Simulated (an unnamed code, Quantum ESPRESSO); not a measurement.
# STM maps of graphene, 4×4 cell, one C replaced by S, part 2 of 4

What would a tunnelling microscope show on graphene, 4×4 cell, one C replaced by S at either bias?

Quantum ESPRESSO 7.5; plane-wave DFT, PBEsol, GBRV ultrasoft pseudopotentials; geometry and cross-check by the unnamed code with PAW datasets.

So far. Step 2 (Geometry from the unnamed code): The relaxation lowers the energy by 118 meV an atom.

## 3. SCF with pw.x

Both faces are alike, so no dipole correction is needed.

Level of this step: plane-wave DFT, PBEsol, GBRV ultrasoft pseudopotentials (Quantum ESPRESSO 7.5).

File scf.in:

```
&control
  prefix = 'scf'
  outdir = './out'
  pseudo_dir = './pseudo'
  calculation = 'scf'
  tprnfor = .true.
/
&system
  ibrav = 0
  nat = 32
  ntyp = 2
  ecutwfc = 40
  ecutrho = 200
  occupations = 'smearing'
  smearing = 'gaussian'
  degauss = 0.01
/
&electrons
  conv_thr = 1e-07
  mixing_beta = 0.4
  electron_maxstep = 120
  mixing_mode = 'local-TF'
/
ATOMIC_SPECIES
  S   32.0600  s_pbesol_v1.4.uspp.F.UPF
  C   12.0110  c_pbesol_v1.2.uspp.F.UPF
CELL_PARAMETERS angstrom
  9.86799999997411 0.00000000000000 0.00000000000000
  -4.93399999998706 8.54593868452242 0.00000000000000
  0.00000000000000 0.00000000000000 15.00000000000000
ATOMIC_POSITIONS crystal
  S   0.166666666667 0.083333333333 0.500000000000
  C   0.166348890201 0.339923140197 0.500000000000
  C   0.167590270622 0.583795135311 0.500000000000
  C   0.166348890201 0.826425750003 0.500000000000
  C   0.423574249997 0.083651109799 0.500000000000
  C   0.423574249997 0.339923140197 0.500000000000
  C   0.416850607287 0.583701214573 0.500000000000
  C   0.416850607287 0.833149392713 0.500000000000
  C   0.666204864689 0.082409729378 0.500000000000
  C   0.668353961836 0.334176980918 0.500000000000
  C   0.666204864689 0.583795135311 0.500000000000
  C   0.666298785427 0.833149392713 0.500000000000
  C   0.910076859803 0.083651109799 0.500000000000
  C   0.915823019082 0.334176980918 0.500000000000
  C   0.915823019082 0.581646038164 0.500000000000
  C   0.910076859803 0.826425750003 0.500000000000
  C   0.071126242177 0.178873757823 0.500000000000
  C   0.082213168646 0.419492670089 0.500000000000
  C   0.082213168646 0.662720498557 0.500000000000
  C   0.071126242177 0.892252484354 0.500000000000
  C   0.357747515646 0.178873757823 0.500000000000
  C   0.334604457891 0.419208915782 0.500000000000
  C   0.333362384763 0.666681192381 0.500000000000
  C   0.334604457891 0.915395542109 0.500000000000
  C   0.587279501443 0.167786831354 0.500000000000
  C   0.587279501443 0.419492670089 0.500000000000
  C   0.583318807619 0.666681192381 0.500000000000
  C   0.583318807619 0.916637615237 0.500000000000
  C   0.830507329911 0.167786831354 0.500000000000
  C   0.833333333333 0.416666666667 0.500000000000
  C   0.830507329911 0.662720498557 0.500000000000
  C   0.830791084218 0.915395542109 0.500000000000
K_POINTS automatic
  3 3 1 0 0 0
```

Run with:

```console
OMP_NUM_THREADS=1 mpirun -n 4 pw.x -nk 1 -in scf.in > scf.out
```

Output:

```text
Program PWSCF v.7.5 starts
[citation notice left out]

     Parallel version (MPI & OpenMP), running on       4 processor cores
     Number of MPI processes:                 4
     Threads/MPI process:                     1

     MPI processes distributed on     1 nodes
[...]
Current dimensions of program PWSCF are:
     Max number of different atomic species (ntypx) = 10
     Max number of k-points (npk) =  40000
     Max angular momentum in pseudopotentials (lmaxx) =  4
     Message from routine setup:
     using ibrav=0 with symmetry is DISCOURAGED, use correct ibrav instead

     R & G space division:  proc/nbgrp/npool/nimage =       4
     Subspace diagonalization in iterative solution of the eigenvalue problem:
     a serial algorithm will be used

     Parallelization info
     --------------------
     sticks:   dense  smooth     PW     G-vecs:    dense   smooth      PW
     Min        1192     960    259               101941    72997   10137
     Max        1197     965    261               101942    72998   10140
     Sum        4777    3853   1039               407767   291991   40553

     Using Slab Decomposition

     bravais-lattice index     =            0
     lattice parameter (alat)  =      18.6478  a.u.
     unit-cell volume          =    8536.4396 (a.u.)^3
     number of atoms/cell      =           32
     number of atomic types    =            2
     number of electrons       =       130.00
     number of Kohn-Sham states=           78
     kinetic-energy cutoff     =      40.0000  Ry
     charge density cutoff     =     200.0000  Ry
     scf convergence threshold =      1.0E-07
     mixing beta               =       0.4000
     number of iterations used =            8  local-TF  mixing
     Exchange-correlation= SLA  PW   PSX  PSC
                           (   1   4  10   8   0   0   0)

     celldm(1)=  18.647817  celldm(2)=   0.000000  celldm(3)=   0.000000
     celldm(4)=   0.000000  celldm(5)=   0.000000  celldm(6)=   0.000000

     crystal axes: (cart. coord. in units of alat)
               a(1) = (   1.000000   0.000000   0.000000 )
               a(2) = (  -0.500000   0.866025   0.000000 )
               a(3) = (   0.000000   0.000000   1.520065 )

     reciprocal axes: (cart. coord. in units 2 pi/alat)
               b(1) = (  1.000000  0.577350 -0.000000 )
               b(2) = (  0.000000  1.154701  0.000000 )
               b(3) = (  0.000000 -0.000000  0.657867 )

     PseudoPot. # 1 for S  read from file:
     ./pseudo/s_pbesol_v1.4.uspp.F.UPF
     Pseudo is Ultrasoft + core correction, Zval =  6.0
     Generated by new atomic code, or converted to UPF format
     Using radial grid of  907 points,  6 beta functions with:
                l(1) =   0
                l(2) =   0
                l(3) =   1
                l(4) =   1
                l(5) =   2
                l(6) =   2
     Q(r) pseudized with  8 coefficients,  rinner =    1.300   1.300   1.300
                                                       1.300   1.300

     PseudoPot. # 2 for C  read from file:
     ./pseudo/c_pbesol_v1.2.uspp.F.UPF
     Pseudo is Ultrasoft + core correction, Zval =  4.0
     Generated by new atomic code, or converted to UPF format
     Using radial grid of  721 points,  4 beta functions with:
                l(1) =   0
                l(2) =   0
                l(3) =   1
                l(4) =   1
     Q(r) pseudized with  8 coefficients,  rinner =    1.100   1.100   1.100

     atomic species   valence    mass     pseudopotential
     S                 6.00    32.06000     S ( 1.00)
     C                 4.00    12.01100     C ( 1.00)

     12 Sym. Ops. (no inversion) found ( 8 have fractional translation)

   Cartesian axes

     site n.     atom                  positions (alat units)
         1        S      tau(   1) = (   0.1250000   0.0721688   0.7600324  )
         2        C      tau(   2) = (  -0.0036127   0.2943821   0.7600324  )
         3        C      tau(   3) = (  -0.1243073   0.5055814   0.7600324  )
         4        C      tau(   4) = (  -0.2468640   0.7157057   0.7600324  )
         5        C      tau(   5) = (   0.3817487   0.0724440   0.7600324  )
         6        C      tau(   6) = (   0.2536127   0.2943821   0.7600324  )
         7        C      tau(   7) = (   0.1250000   0.5055001   0.7600324  )
         8        C      tau(   8) = (   0.0002759   0.7215285   0.7600324  )
         9        C      tau(   9) = (   0.6250000   0.0713689   0.7600324  )
        10        C      tau(  10) = (   0.5012655   0.2894058   0.7600324  )
        11        C      tau(  11) = (   0.3743073   0.5055814   0.7600324  )
        12        C      tau(  12) = (   0.2497241   0.7215285   0.7600324  )
        13        C      tau(  13) = (   0.8682513   0.0724440   0.7600324  )
        14        C      tau(  14) = (   0.7487345   0.2894058   0.7600324  )
        15        C      tau(  15) = (   0.6250000   0.5037202   0.7600324  )
        16        C      tau(  16) = (   0.4968640   0.7157057   0.7600324  )
        17        C      tau(  17) = (  -0.0183106   0.1549092   0.7600324  )
        18        C      tau(  18) = (  -0.1275332   0.3632913   0.7600324  )
        19        C      tau(  19) = (  -0.2491471   0.5739328   0.7600324  )
        20        C      tau(  20) = (  -0.3750000   0.7727133   0.7600324  )
        21        C      tau(  21) = (   0.2683106   0.1549092   0.7600324  )
        22        C      tau(  22) = (   0.1250000   0.3630456   0.7600324  )
        23        C      tau(  23) = (   0.0000218   0.5773628   0.7600324  )
        24        C      tau(  24) = (  -0.1230933   0.7927558   0.7600324  )
        25        C      tau(  25) = (   0.5033861   0.1453077   0.7600324  )
        26        C      tau(  26) = (   0.3775332   0.3632913   0.7600324  )
        27        C      tau(  27) = (   0.2499782   0.5773628   0.7600324  )
        28        C      tau(  28) = (   0.1250000   0.7938315   0.7600324  )
        29        C      tau(  29) = (   0.7466139   0.1453077   0.7600324  )
        30        C      tau(  30) = (   0.6250000   0.3608439   0.7600324  )
        31        C      tau(  31) = (   0.4991471   0.5739328   0.7600324  )
        32        C      tau(  32) = (   0.3730933   0.7927558   0.7600324  )

     number of k points=     3  Gaussian smearing, width (Ry)=  0.0100
                       cart. coord. in units 2pi/alat
        k(    1) = (   0.0000000   0.0000000   0.0000000), wk =   0.2222222
        k(    2) = (   0.0000000   0.3849002   0.0000000), wk =   1.3333333
[...]
iteration #  8     ecut=    40.00 Ry     beta= 0.40
[...]
negative rho (up, down):  8.468E-02 0.000E+00

[...]
total energy              =    -379.30560442 Ry
     estimated scf accuracy    <       0.00958848 Ry

     iteration #  9     ecut=    40.00 Ry     beta= 0.40
[...]
negative rho (up, down):  5.217E-02 0.000E+00

[...]
total energy              =    -379.30585176 Ry
     estimated scf accuracy    <       0.00214818 Ry

     iteration # 10     ecut=    40.00 Ry     beta= 0.40
[...]
negative rho (up, down):  2.409E-02 0.000E+00

[...]
total energy              =    -379.30624786 Ry
     estimated scf accuracy    <       0.00118999 Ry

     iteration # 11     ecut=    40.00 Ry     beta= 0.40
[...]
negative rho (up, down):  8.241E-03 0.000E+00

[...]
total energy              =    -379.30613554 Ry
     estimated scf accuracy    <       0.00014100 Ry

     iteration # 12     ecut=    40.00 Ry     beta= 0.40
[...]
negative rho (up, down):  1.834E-03 0.000E+00

[...]
total energy              =    -379.30616087 Ry
     estimated scf accuracy    <       0.00001768 Ry

     iteration # 13     ecut=    40.00 Ry     beta= 0.40
[...]
negative rho (up, down):  1.673E-03 0.000E+00

[...]
total energy              =    -379.30616574 Ry
     estimated scf accuracy    <       0.00000197 Ry

     iteration # 14     ecut=    40.00 Ry     beta= 0.40
[...]
negative rho (up, down):  1.630E-03 0.000E+00

[...]
total energy              =    -379.30616640 Ry
     estimated scf accuracy    <       0.00000031 Ry

     iteration # 15     ecut=    40.00 Ry     beta= 0.40
[...]
negative rho (up, down):  1.666E-03 0.000E+00

[...]
End of self-consistent calculation

          k = 0.0000 0.0000 0.0000 ( 36567 PWs)   bands (ev):

   -22.3143 -20.7011 -20.2368 -20.2368 -19.7943 -19.7943 -19.6171 -17.6109
   -17.3971 -17.3971 -17.2739 -16.9415 -16.9415 -16.1759 -16.1759 -16.1033
   -15.2987 -15.2206 -15.2206 -12.6130 -12.5375 -12.5375 -12.4240 -12.4240
   -12.3551 -11.1776 -11.1776 -10.9925 -10.8801 -10.8801 -10.6863  -9.7761
    -9.7134  -9.7134  -9.2306  -9.1520  -9.1520  -9.0870  -8.3366  -8.2563
    -8.1974  -8.1974  -8.0103  -8.0103  -7.6294  -7.6294  -7.4794  -7.1527
    -6.9262  -6.9262  -6.6867  -6.6799  -6.6799  -5.0779  -4.8909  -4.8909
    -4.8035  -4.8035  -4.6800  -4.3251  -4.3251  -4.1008  -4.1008  -4.0958
    -0.8827  -0.2757  -0.2757   0.8634   1.0544   1.0544   1.1135   1.1598
     1.1598   1.2125   1.9151   2.5120   2.7236   2.8342

          k = 0.0000 0.3849 0.0000 ( 36448 PWs)   bands (ev):

   -22.2877 -20.9151 -20.3907 -20.3332 -19.5934 -19.3388 -18.7939 -18.6079
   -18.3965 -17.4504 -17.1490 -17.1300 -16.5558 -16.5180 -15.8266 -15.7497
   -14.5812 -14.5618 -14.0491 -13.8615 -13.6754 -13.3604 -13.3088 -11.9848
   -11.6743 -11.5073 -11.4357 -11.2999 -10.5321 -10.3463 -10.1007 -10.0363
    -9.6513  -9.5304  -9.3804  -8.8467  -8.6692  -8.6495  -8.4668  -8.2889
    -8.2325  -8.1820  -8.0529  -7.8206  -7.7086  -7.5273  -7.3215  -7.2297
    -7.0536  -6.8643  -6.7116  -6.4839  -6.1329  -5.9649  -5.9318  -5.4356
    -5.1356  -5.0383  -4.6679  -4.6347  -4.2133  -4.1986  -3.2758  -3.1586
    -0.9630  -0.4813  -0.1938   0.0684   0.7663   0.7894   0.9056   1.3293
     2.0661   2.5489   2.5994   2.7379   2.7390   2.8177

          k = 0.3333 0.5774 0.0000 ( 36507 PWs)   bands (ev):

   -22.2736 -20.9104 -20.7640 -19.8099 -19.6488 -19.3953 -18.5185 -18.4718
   -18.0773 -17.9599 -17.8617 -17.8172 -15.9091 -15.9088 -15.6867 -14.9102
   -14.8428 -14.7763 -14.5381 -14.4513 -12.9941 -12.7763 -12.7599 -12.6602
   -12.4188 -12.3516 -12.2755 -10.3198 -10.2251 -10.2105  -9.9161  -9.6153
    -9.5579  -9.5006  -8.9009  -8.7828  -8.7651  -8.7149  -8.5770  -8.3502
    -8.3216  -8.2536  -8.1224  -8.1065  -8.1056  -7.4259  -7.3695  -7.1190
    -6.8547  -6.6939  -6.2107  -6.0564  -6.0362  -5.8680  -5.7829  -5.7235
    -5.6789  -5.4892  -5.4268  -5.3857  -3.6963  -3.6899  -3.4844  -1.9910
    -1.8237  -0.7556  -0.5530  -0.1625   1.2473   1.4017   1.6820   1.8928
     2.0037   2.1870   2.2005   2.3265   2.3583   2.5774

     the Fermi energy is    -0.8112 ev

!    total energy              =    -379.30616637 Ry
     estimated scf accuracy    <       0.00000007 Ry
     smearing contrib. (-TS)   =      -0.00266465 Ry
     internal energy E=F+TS    =    -379.30350172 Ry

     The total energy is F=E-TS. E is the sum of the following terms:
     one-electron contribution =   -2584.79944062 Ry
     hartree contribution      =    1314.57674234 Ry
     xc contribution           =    -120.83596218 Ry
     ewald contribution        =    1011.75515875 Ry

     convergence has been achieved in  15 iterations

     negative rho (up, down):  1.666E-03 0.000E+00

     Forces acting on atoms (cartesian axes, Ry/au):

     atom    1 type  1   force =     0.00000000    0.00000000    0.00000000
     atom    2 type  2   force =     0.00147817    0.00029128   -0.00000000
     atom    3 type  2   force =    -0.00007293   -0.00004211    0.00000000
     atom    4 type  2   force =     0.00099134    0.00113450   -0.00000000
     atom    5 type  2   force =    -0.00048683   -0.00142577    0.00000000
     atom    6 type  2   force =    -0.00147817    0.00029128    0.00000000
     atom    7 type  2   force =     0.00000000    0.00097203    0.00000000
     atom    8 type  2   force =     0.00084180   -0.00048601    0.00000000
     atom    9 type  2   force =    -0.00000000    0.00008422    0.00000000
     atom   10 type  2   force =    -0.00043482   -0.00025104    0.00000000
     atom   11 type  2   force =     0.00007293   -0.00004211    0.00000000
     atom   12 type  2   force =    -0.00084180   -0.00048601    0.00000000
     atom   13 type  2   force =     0.00048683   -0.00142577   -0.00000000
     atom   14 type  2   force =     0.00043482   -0.00025104   -0.00000000
     atom   15 type  2   force =     0.00000000    0.00050209    0.00000000
     atom   16 type  2   force =    -0.00099134    0.00113450    0.00000000
     atom   17 type  2   force =     0.00181428   -0.00104747   -0.00000000
     atom   18 type  2   force =    -0.00091853    0.00011379   -0.00000000
     atom   19 type  2   force =    -0.00036072   -0.00085237   -0.00000000
     atom   20 type  2   force =     0.00000000    0.00209495    0.00000000
     atom   21 type  2   force =    -0.00181428   -0.00104747    0.00000000
     atom   22 type  2   force =    -0.00000000   -0.00115537    0.00000000
     atom   23 type  2   force =     0.00038405    0.00022173    0.00000000
     atom   24 type  2   force =    -0.00100058    0.00057768   -0.00000000
     atom   25 type  2   force =     0.00055781    0.00073857    0.00000000
     atom   26 type  2   force =     0.00091853    0.00011379   -0.00000000
     atom   27 type  2   force =    -0.00038405    0.00022173   -0.00000000
     atom   28 type  2   force =     0.00000000   -0.00044346    0.00000000
     atom   29 type  2   force =    -0.00055781    0.00073857    0.00000000
     atom   30 type  2   force =     0.00000000    0.00000000    0.00000000
     atom   31 type  2   force =     0.00036072   -0.00085237   -0.00000000
     atom   32 type  2   force =     0.00100058    0.00057768    0.00000000

     Total force =     0.006335     Total SCF correction =     0.000324

[...]
=------------------------------------------------------------------------------=
   JOB DONE.
=------------------------------------------------------------------------------=
```

Read from the output:

* free energy: -5160.7233 eV
* energy at zero smearing: -5160.7052 eV
* Fermi energy: -0.8112 eV

## 4. Electrostatic potential

The electrostatic potential (plot_num = 11) is written and averaged over planes.

File pot.in:

```
&inputpp
  prefix = 'scf'
  outdir = './out'
  filplot = 'pot.dat'
  plot_num = 11
/
```

Run with:

```console
OMP_NUM_THREADS=1 mpirun -n 4 pp.x -in pot.in > pot.out
```

Output:

```text
[banner, memory and clock lines left out]
Program POST-PROC v.7.5 starts

          URL

     ./out/scf.save/

     IMPORTANT: XC functional enforced from input :
     Exchange-correlation= PBESOL
                           (   1   4  10   8   0   0   0)
     Any further DFT definition will be discarded
     Please, verify this is what you really want

     negative rho (up, down):  1.666E-03 0.000E+00

     Calling punch_plot, plot_num =  11
     Writing data to file  pot.dat
     Message from routine chdens:
     namelist plot not found or invalid, exiting
```

Read from the output:

| Quantity | Value |
| --- | --- |
| work function of the upper face | 3.430 eV |
| slope of the potential above | -1.66e-5 eV/Å |
| upper vacuum line continued to the top atoms, over the Fermi level | 3.430 eV |
| work function of the lower face | 3.430 eV |
| slope of the potential below | -4.35e-5 eV/Å |
| lower vacuum line continued to the bottom atoms, over the Fermi level | 3.429 eV |

Electrostatic potential energy of an electron; zero at the Fermi level. Potential energy, planar mean against z:

```tsv
z (Å)	potential energy, planar mean (eV)
0.0	3.43
0.5	3.43
1.0	3.43
1.5	3.43
2.0	3.43
2.5	3.43
3.0	3.43
3.5	3.43
4.0	3.43
4.5	3.43
5.0	3.42
5.5	3.36
6.0	3.00
6.5	0.906
7.0	-10.6
7.5	-30.5
8.0	-10.6
8.5	0.906
9.0	3.00
9.5	3.36
10.0	3.42
10.5	3.43
11.0	3.43
11.5	3.43
12.0	3.43
12.5	3.43
13.0	3.43
13.5	3.43
14.0	3.43
14.5	3.43
```

The vacuum is flat to 0.1 meV/Å, so its level is well defined. Inside the slab the curve depends on the local part of the pseudopotentials; only the vacuum level has a meaning of its own.

(Continued in part 3 of 4.)

[Logs are printed without paths, hosts, clocks, repeated set-up lines and the standing remarks that a program may print on its own settings, such as how far it seeks lower states.]

[Hosts, paths, dates, database ids (printed as entryN), source tags and the programs' standing remarks are cut or masked in the printed files.]

[Maps of the electrostatic potential energy from the unnamed code leave out the sawtooth potential of an applied field or a dipole correction, so their vacuum need not be flat; planar profiles and work functions include it.]
